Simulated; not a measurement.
**I(V) of Au(100) + 4 layers Pt(100) / 4.0 Å vacuum / Au(100)**

What do a few layers of another metal do to the tunnel current? Case: Au(100) + 4 layers Pt(100) / 4.0 Å vacuum / Au(100).

Method: plane-wave DFT, PBE, PAW files; density and current solved under bias between two reservoirs (Landauer), atoms on ideal sites; PAW set soft_1.

**1. Set-up**

The cell holds 28 atoms: 24 Au and 4 Pt. Its edges and angles: a = 2.884 Å, b = 2.884 Å, c = 70.227 Å, α = 90.0°, β = 90.0°, γ = 90.0°. It derives from Au and Pt. Regions: left lead, 16 atoms (12 Au and 4 Pt); right lead, 12 atoms (12 Au). Vacuum lies along c.

**2. Current against voltage**

The density is solved on a 7×7 mesh with one point along the slab's normal, since vacuum closes the cell; the transmission takes a finer 14×14 mesh, because tunnelling weighs small parts of the zone. The current is taken at 300 K, and the energy step of 0.036 eV resolves that Fermi function; the density is filled with the wider smearing of 0.1 eV, which the coarser mesh needs. The outer part of each lead acts as a reservoir. Both signs of the bias are run because the two electrodes differ.

input.yaml

```yaml
crystal:
  lattice:
    - [2.8837582304, 0.0, 0.0]
    - [0.0, 2.8837582304, 0.0]
    - [0.0, 0.0, 70.2269937248]
  atoms:
    - { symbol: Au, position: [0.0, 0.0, 0.0996767714] }
    - { symbol: Au, position: [0.5, 0.5, 0.1287129709] }
    - { symbol: Au, position: [0.0, 0.0, 0.1577491704] }
    - { symbol: Au, position: [0.5, 0.5, 0.1867853699] }
    - { symbol: Au, position: [0.0, 0.0, 0.2158215694] }
    - { symbol: Au, position: [0.5, 0.5, 0.2448577689] }
    - { symbol: Au, position: [0.0, 0.0, 0.2738939684] }
    - { symbol: Au, position: [0.5, 0.5, 0.3029301679] }
    - { symbol: Au, position: [0.0, 0.0, 0.3319663674] }
    - { symbol: Au, position: [0.5, 0.5, 0.3610025669] }
    - { symbol: Au, position: [0.0, 0.0, 0.3900387664] }
    - { symbol: Au, position: [0.5, 0.5, 0.4190749659] }
    - { symbol: Pt, position: [0.0, 0.0, 0.4465036104] }
    - { symbol: Pt, position: [0.5, 0.5, 0.4723246999] }
    - { symbol: Pt, position: [0.0, 0.0, 0.4981457895] }
    - { symbol: Pt, position: [0.5, 0.5, 0.523966879] }
    - { symbol: Au, position: [0.5, 0.5, 0.5809250341] }
    - { symbol: Au, position: [0.0, 0.0, 0.6099612336] }
    - { symbol: Au, position: [0.5, 0.5, 0.6389974331] }
    - { symbol: Au, position: [0.0, 0.0, 0.6680336326] }
    - { symbol: Au, position: [0.5, 0.5, 0.6970698321] }
    - { symbol: Au, position: [0.0, 0.0, 0.7261060316] }
    - { symbol: Au, position: [0.5, 0.5, 0.7551422311] }
    - { symbol: Au, position: [0.0, 0.0, 0.7841784306] }
    - { symbol: Au, position: [0.5, 0.5, 0.8132146301] }
    - { symbol: Au, position: [0.0, 0.0, 0.8422508296] }
    - { symbol: Au, position: [0.5, 0.5, 0.8712870291] }
    - { symbol: Au, position: [0.0, 0.0, 0.9003232286] }
kpoints:
  mp_grid: { grid: [7, 7, 1] }
hamiltonian:
  xc: pbe
  pseudopotentials: { kind: paw, paw: { folder: soft_1 } }
scf:
  occupations: { method: fermi_dirac, width: 0.1 }
  max_iter: 80
output:
  current_voltage:
    leads: [[5, 7], [21, 23]]
    bias: [0.5, -0.5, 1.0, -1.0]
    kmesh: [14, 14]
    de: 0.036
    electrode_ends: [15, 16]
  write_potential: true
  write_density: true
  volumetric_format: npy
  elf: true
```

On the command line:

```console
dft run input.yaml --threads 4 --pin off --max-ram 15360MiB --backend cpu --events-out ev --progress --plain --runs-dir out
```

Numbers of over 12 decimals in the logs are rounded to 6 here.

What it wrote:

```text
Engine: dft, x86_64-unknown-linux-gnu
Pseudopotentials: kind: paw
Pseudopotential: Au, paw, valence charge 19, recommended cutoff 420 eV (normal), soft_1/Au.paw
Pseudopotential: Pt, paw, valence charge 18, recommended cutoff 420 eV (normal), soft_1/Pt.paw
Functional definition: PBE
  parameter kappa = 0.804
  parameter beta = 0.066725
  exchange = pbe_x(kappa = kappa, mu = beta*pi^2/3)
  correlation = pbe_c(beta = beta)
Crystal: 28 atoms, lattice volume = 584.012 Å³
Basis set: ecut = 420 eV, 11343 PW (Γ)
Bands: 317, of which v1, the nominal top of the filled ones, is band 264 counted from 1 (263 counted from 0)
Symmetry: 8 space group operations
Space group: P4mm (ITA 99), of the structure as read, at distance tolerance 8.4e-5 Å
k-points: 10 of 49
Non-local potential: Au, projectors of the file, l = 0: 3, l = 1: 2, l = 2: 2, l = 3: 1
Non-local potential: Pt, projectors of the file, l = 0: 3, l = 1: 2, l = 2: 2, l = 3: 1
PAW form: soft (Blöchl's): semilocal exchange-correlation on the pseudo side does not see the compensation charge
PAW one-centre angular grid: Au, 590 points (default); XC on 64 Gauss nodes
PAW one-centre angular grid: Pt, 590 points (default); XC on 64 Gauss nodes
Initial density: superposition of atomic densities (neutral atoms: chi_scale 0, normalization atom)
Initial wavefunctions: pseudopotential atomic-orbital guess
Functional: x = pbe(κ = 0.804, μ = 0.219515), c = pbe(β = 0.066725)
SCF iter   1: F=—  HF=-365733.288332 eV  |F-HF|=—  |Δ(HF+E_count)|=         —  Δρ=6.25e-2  dr2=1.76e2  ethr=3.10e-3  ⟨swp⟩=5.9  Hψ=11265  notcnv=0  defer=131
preconditioner: auto → LDOS  [metal: Δε(μ)=0.030 eV  Ē_g=9.490 eV  σ=0.100 eV  W_gap=0.08  n_scr=198 (ndim 8)  ℏωp=26.8 eV  f_vac=0.180  D(μ)=12.43/eV (n_scr^D=42)  β→1.0]
SCF iter   2: F=—  HF=-365733.778956 eV  |F-HF|=—  |Δ(HF+E_count)|=   4.91e-1  Δρ=6.70e-2  dr2=2.70e1  ethr=3.10e-3  ⟨swp⟩=3.0  Hψ=6346  notcnv=0  defer=339
SCF iter   3: F=—  HF=-365725.502533 eV  |F-HF|=—  |Δ(HF+E_count)|=    8.28e0  Δρ=5.53e-3  dr2=1.05e0  ethr=3.10e-3  ⟨swp⟩=2.1  Hψ=5874  notcnv=0  defer=353
SCF iter   4: F=—  HF=-365725.447664 eV  |F-HF|=—  |Δ(HF+E_count)|=   5.49e-2  Δρ=1.51e-3  dr2=8.79e-2  ethr=1.99e-4  ⟨swp⟩=2.2  Hψ=4571  notcnv=0  defer=341
SCF iter   5: F=—  HF=-365725.444738 eV  |F-HF|=—  |Δ(HF+E_count)|=   2.93e-3  Δρ=8.23e-4  dr2=1.13e-2  ethr=1.66e-5  ⟨swp⟩=2.0  Hψ=4332  notcnv=0  defer=341
SCF iter   6: F=—  HF=-365725.444232 eV  |F-HF|=—  |Δ(HF+E_count)|=   5.06e-4  Δρ=3.24e-4  dr2=2.66e-3  ethr=2.14e-6  ⟨swp⟩=2.0  Hψ=4197  notcnv=0  defer=341
SCF iter   7: F=—  HF=-365725.444110 eV  |F-HF|=—  |Δ(HF+E_count)|=   1.23e-4  Δρ=1.87e-4  dr2=8.28e-4  ethr=5.04e-7  ⟨swp⟩=2.0  Hψ=3928  notcnv=0  defer=341
SCF iter   8: F=—  HF=-365725.444113 eV  |F-HF|=—  |Δ(HF+E_count)|=   3.82e-6  Δρ=5.43e-5  dr2=5.47e-5  ethr=1.57e-7  ⟨swp⟩=1.8  Hψ=3170  notcnv=0  defer=341
SCF iter   9: F=—  HF=-365725.443432 eV  |F-HF|=—  |Δ(HF+E_count)|=   6.82e-4  Δρ=2.10e-5  dr2=6.82e-6  ethr=1.04e-8  ⟨swp⟩=2.0  Hψ=4418  notcnv=0  defer=341
SCF iter  10: F=—  HF=-365725.443431 eV  |F-HF|=—  |Δ(HF+E_count)|=   2.48e-7  Δρ=1.18e-5  dr2=2.02e-6  ethr=1.29e-9  ⟨swp⟩=2.0  Hψ=3834  notcnv=0  defer=341
SCF iter  11: F=—  HF=-365725.443431 eV  |F-HF|=—  |Δ(HF+E_count)|=   1.06e-7  Δρ=5.48e-6  dr2=4.09e-7  ethr=3.82e-10  ⟨swp⟩=2.0  Hψ=3668  notcnv=0  defer=341
SCF iter  12: F=-365725.443431 eV  HF=-365725.443431 eV  |F-HF|=7.50e-8  |Δ(HF+E_count)|=   3.15e-8  Δρ=1.88e-6  dr2=7.97e-8  ethr=1.89e-11  ⟨swp⟩=13.9  Hψ=13746  notcnv=0
SCF 1 converged in 12 iterations: F = -365725.443431 eV  dr2 = 7.97e-8
  greatest PAW one-centre occupation: 1.000 electrons in one spin orbital (limit 2), on the Au atom at site 22 (counted from 0), in its partial waves of l = 0
bias +0 V, iteration  1: dr2 2.35e-1 eV, mean Fermi level 15.7589 eV
bias +0 V, iteration  2: dr2 1.40e-2 eV, mean Fermi level 15.7575 eV
bias +0 V, iteration  3: dr2 1.77e-3 eV, mean Fermi level 15.7613 eV
bias +0 V, iteration  4: dr2 6.97e-5 eV, mean Fermi level 15.7620 eV
bias +0 V, iteration  5: dr2 5.72e-6 eV, mean Fermi level 15.7624 eV
bias +0 V, iteration  6: dr2 9.33e-7 eV, mean Fermi level 15.7625 eV
bias +0 V, iteration  7: dr2 1.53e-7 eV, mean Fermi level 15.7625 eV
bias +0 V, iteration  8: dr2 1.86e-8 eV, mean Fermi level 15.7625 eV
bias +0.5 V, iteration  1: dr2 7.10e1 eV, mean Fermi level 15.6431 eV
bias +0.5 V, iteration  2: dr2 1.30e1 eV, mean Fermi level 15.6966 eV
bias +0.5 V, iteration  3: dr2 1.61e-2 eV, mean Fermi level 15.7384 eV
bias +0.5 V, iteration  4: dr2 2.14e-3 eV, mean Fermi level 15.7364 eV
bias +0.5 V, iteration  5: dr2 3.12e-4 eV, mean Fermi level 15.7357 eV
bias +0.5 V, iteration  6: dr2 8.13e-5 eV, mean Fermi level 15.7359 eV
bias +0.5 V, iteration  7: dr2 3.74e-6 eV, mean Fermi level 15.7360 eV
bias +0.5 V, iteration  8: dr2 3.06e-7 eV, mean Fermi level 15.7360 eV
bias +0.5 V, iteration  9: dr2 7.00e-8 eV, mean Fermi level 15.7360 eV
bias -0.5 V, iteration  1: dr2 2.01e-2 eV, mean Fermi level 15.7917 eV
bias -0.5 V, iteration  2: dr2 1.18e-2 eV, mean Fermi level 15.7903 eV
bias -0.5 V, iteration  3: dr2 1.31e-3 eV, mean Fermi level 15.7897 eV
bias -0.5 V, iteration  4: dr2 1.38e-5 eV, mean Fermi level 15.7891 eV
bias -0.5 V, iteration  5: dr2 4.23e-6 eV, mean Fermi level 15.7893 eV
bias -0.5 V, iteration  6: dr2 1.07e-6 eV, mean Fermi level 15.7894 eV
bias -0.5 V, iteration  7: dr2 4.81e-8 eV, mean Fermi level 15.7893 eV
bias +1 V, iteration  1: dr2 1.42e0 eV, mean Fermi level 15.7291 eV
bias +1 V, iteration  2: dr2 4.09e-2 eV, mean Fermi level 15.7153 eV
bias +1 V, iteration  3: dr2 3.91e-3 eV, mean Fermi level 15.7137 eV
bias +1 V, iteration  4: dr2 2.26e-4 eV, mean Fermi level 15.7137 eV
bias +1 V, iteration  5: dr2 1.24e-5 eV, mean Fermi level 15.7133 eV
bias +1 V, iteration  6: dr2 1.62e-6 eV, mean Fermi level 15.7132 eV
bias +1 V, iteration  7: dr2 6.83e-7 eV, mean Fermi level 15.7132 eV
bias +1 V, iteration  8: dr2 2.19e-7 eV, mean Fermi level 15.7132 eV
bias +1 V, iteration  9: dr2 2.85e-8 eV, mean Fermi level 15.7132 eV
bias -1 V, iteration  1: dr2 1.01e0 eV, mean Fermi level 15.8319 eV
bias -1 V, iteration  2: dr2 1.00e-1 eV, mean Fermi level 15.8180 eV
bias -1 V, iteration  3: dr2 6.65e-3 eV, mean Fermi level 15.8168 eV
bias -1 V, iteration  4: dr2 6.97e-5 eV, mean Fermi level 15.8160 eV
bias -1 V, iteration  5: dr2 1.11e-5 eV, mean Fermi level 15.8162 eV
bias -1 V, iteration  6: dr2 2.60e-6 eV, mean Fermi level 15.8160 eV
bias -1 V, iteration  7: dr2 4.57e-7 eV, mean Fermi level 15.8161 eV
bias -1 V, iteration  8: dr2 4.80e-8 eV, mean Fermi level 15.8161 eV
transmission: 166 of 1656 steps passed
transmission: 334 of 1656 steps passed
[...]
transmission: 1692 of 1692 steps passed
WARN: The output density's exchange-correlation potential varies sharply where the density is thin. Do not read a vacuum level from v_tot or v_xc, or from such a field of the output density. On a cell that repeats whose density bears no net charge and no dipole along the vacuum's axis use v_es (v_loc + v_h of the components); under efield.dipole_correction with no amplitude use v_es + v_field, which holds any externa [...]
SCF converged after 12 iterations
Free energy (F): -365725.443431 eV
Harris-Foulkes:  -365725.443431 eV  (|F-HF|=7.50e-8)
Internal energy: -365725.052571 eV  (E = F + TS)
E sigma→0 (E₀):  -365725.248001 eV
Entropy (-TS):   -0.390860 eV (-13.959 meV/atom)
Fermi energy:    15.749622 eV
--- Per-component energies (eV) ---
  E_band       = -8192.941135
  E_kinetic    = 16266.189837
  E_local      = -975651.063481  (includes V_loc(G=0)·N_el)
  E_nonlocal   = 3169.271909
  E_hartree    = 483082.141887
  E_xc         = -6097.617339
  E_vxc        = -7362.280286  (∫ρ·V_xc dr)
  E_paw        = -271495.288652  (= ΣΔE_a)
  E_vpaw       = -10779.280033  (= ΣTr[D̂ρ^β])
  E_aug_tail   = 0.045269  (compensation charges beyond the density's cutoff)
  E_ewald      = 385001.267999
  E_smearing   = -0.390860  (= −TS)
  E_closure    = 0.000000  (closes the sum)
  Σ components = -365725.443431   (vs F -365725.443431, Δ=0.00e0)
--- Band table (eV; the first three rows and the last of 10) ---
  k-point 0: bands = [... 260 lower, 14.0637, 14.1017, 14.1017, 14.1320, 14.1320, 14.3897, 14.4061, 14.5394, ... 49 higher]
  k-point 1: bands = [... 260 lower, 14.0914, 14.0970, 14.1078, 14.2565, 14.4955, 14.5288, 14.6896, 14.9184, ... 49 higher]
  k-point 2: bands = [... 260 lower, 14.2363, 14.2904, 14.6663, 14.7253, 14.8599, 15.0770, 15.1648, 15.3678, ... 49 higher]
  k-point 9: bands = [... 260 lower, 17.8586, 17.8870, 17.9929, 18.3420, 18.4345, 18.4614, 18.5510, 18.8991, ... 49 higher]
--- Current–voltage curve ---
  leads      : [5, 7] from 7.00 to 29.43 and [21, 23] from 40.80 to 63.23 Å, reservoirs outside 21.27 and 48.95
  electrodes : end at 36.80 and 40.80 Å
  density    : 334 bands, filled at a thermal energy of 1.000e-1 eV; current at 300 K
  bias (V)   current (A)   every other point   every other energy   edges, levels   drop (V)   electrons moved   misfit (meV)   iterations
        +0      0.0000e0            0.0000e0             0.0000e0        0.0000e0     +0.000            0.00e0          199.3   8
      +0.5     8.3984e-6           9.5190e-6            8.4251e-6      3.2061e-11     +0.393           9.69e-3          203.6   9
      -0.5    -8.1282e-6          -8.5393e-6           -8.1273e-6      2.7701e-12     -0.407          -1.04e-2          192.4   7
        +1     1.6726e-5           2.1084e-5            1.6727e-5       1.0758e-8     +0.751           1.71e-2          197.9   9
        -1    -1.6811e-5          -1.7287e-5           -1.6810e-5      4.5696e-11     -0.809          -2.07e-2          176.5   8
  At 0 V the conductance is 1.6990e-5 S, 2.0430e14 S/m².
```

Elapsed: 9.1 min, on 4 threads of Intel Xeon Platinum 8559C (Emerald Rapids), shared host; peak memory 4.9 GiB; 33 min of CPU time.

Reading the cycles: dr2 is the Hartree energy of the density residual (eV), the measure of convergence; HF is the Harris–Foulkes estimate of the energy, which meets the free energy F at convergence.

Numbers from this step:

```
free energy                               : -365725.4434 eV
energy at zero smearing                   : -365725.2480 eV
Fermi energy                              : 15.75 eV
conductance at 0 V                        : 2.04e14 S/m²
conductance at 0 V per cell               : 0.2193 G₀
current at 0.5 V                          : 8.40e-6 A
voltage drop at 0.5 V                     : 0.3927 V
current at -0.5 V                         : -8.13e-6 A
voltage drop at -0.5 V                    : -0.4073 V
current at 1 V                            : 1.67e-5 A
voltage drop at 1 V                       : 0.7509 V
current at -1 V                           : -1.68e-5 A
voltage drop at -1 V                      : -0.8090 V
cell area                                 : 8.316 Å²
I/V at the lowest positive bias, per cell : 0.2168 G₀
```

Cell area 8.316 Å². Table of current through one cell, I by bias:

```
bias (V)  current through one cell, I (μA)
  -1.000                             -16.8
  -0.500                             -8.13
   0.000                                 0
   0.500                              8.40
   1.000                              16.7
```

Curves for up to five of the biases; the window between the two Fermi levels is ±V/2. Table of transmission per spin, zone mean by energy, zero at the mean Fermi level; read off at these points:

```
energy (eV)    0 V  0.5 V  -0.5 V    1 V   -1 V
     -0.792      -      -       -  0.206  0.196
     -0.684      -      -       -  0.153  0.220
     -0.576      -      -       -  0.234  0.257
     -0.468      -  0.208   0.211  0.213  0.206
     -0.324      -  0.192   0.232  0.249  0.164
     -0.216  0.225  0.173   0.204  0.177  0.213
     -0.144  0.281  0.170   0.193  0.193  0.203
     -0.108  0.258  0.202   0.196  0.169  0.212
      0.000  0.216  0.222   0.217  0.180  0.212
      0.036  0.232  0.238   0.222  0.186  0.221
      0.108  0.200  0.259   0.214  0.218  0.224
      0.216  0.219  0.225   0.224  0.229  0.228
      0.324      -  0.204   0.231  0.260  0.233
      0.468      -  0.228   0.235  0.242  0.240
      0.576      -      -       -  0.187  0.236
      0.684      -      -       -  0.230  0.242
      0.792      -      -       -  0.231  0.239
```

Open channels of the leads at 0 V, zone mean against energy, zero at the Fermi level:

```
energy (eV)  channels left  channels right
     -0.288          0.883           0.883
     -0.252          0.862           0.862
     -0.216          0.862           0.862
     -0.180          0.883           0.883
     -0.144          0.903           0.903
     -0.108          0.903           0.903
     -0.072          0.903           0.903
     -0.036          0.903           0.903
      0.000          0.944           0.944
      0.036          0.944           0.944
      0.072          0.944           0.944
      0.108          0.944           0.944
      0.144          0.944           0.944
      0.180          0.944           0.944
      0.216          0.964           0.944
      0.252          0.944           0.944
      0.288          0.985           0.985
```

Hartree potential energy less that at 0 V, planar mean against z:

```
z (Å)  0.5 V (eV)  -0.5 V (eV)  1 V (eV)  -1 V (eV)
    0     -0.0337       0.0260   -0.0621     0.0562
    5       0.189       -0.191     0.379     -0.382
   10       0.216       -0.215     0.432     -0.431
   15       0.194       -0.198     0.383     -0.398
   20       0.176       -0.179     0.344     -0.355
   25       0.174       -0.179     0.339     -0.353
   30       0.188       -0.194     0.361     -0.384
   35       0.199       -0.208     0.358     -0.419
   40      -0.191        0.203    -0.366      0.400
   45      -0.221        0.230    -0.417      0.452
   50      -0.223        0.232    -0.424      0.464
   55      -0.246        0.249    -0.485      0.496
   60      -0.267        0.270    -0.531      0.540
   65      -0.258        0.255    -0.511      0.514
   70     -0.0439       0.0362   -0.0824     0.0767
```

ELF in the ca plane at fractional y = 0.000, with atoms of Au and Pt within 0.2 Å of it. It is the smooth field of the valence electrons, not physical close to the nuclei.

Ten even steps from '0' (0.07) to '9' (0.77), each cell a mean:
```
46886421011367864210124677642112467765211000
35654211111245653211122466532112246643221110
22332211111223332111112233222222223322222221
12221111111112221111112222222222222222223321
12222111111122222111112222222222222222223321
24553211111234542111122355322212235532222210
45765311111356764211123567642112356764211100
46996421001469975210125777752112477775211000
```
Columns run along c (16.0 Å, from fractional 0.32 to 0.55 of the cell), rows up along a (2.9 Å). Atoms in or near the plane, at fractional coordinates: Au at (0.33, 0.00), Au at (0.39, 0.00), Pt at (0.45, 0.00), Pt at (0.50, 0.00).

[end of part 1 of 2]

[Logs are printed without paths, hosts, clocks, repeated set-up lines and the standing remarks that a program may print on its own settings, such as how far it seeks lower states.]

[Hosts, paths, dates, database ids (printed as entryN), source tags and the programs' standing remarks are cut or masked in the printed files.]
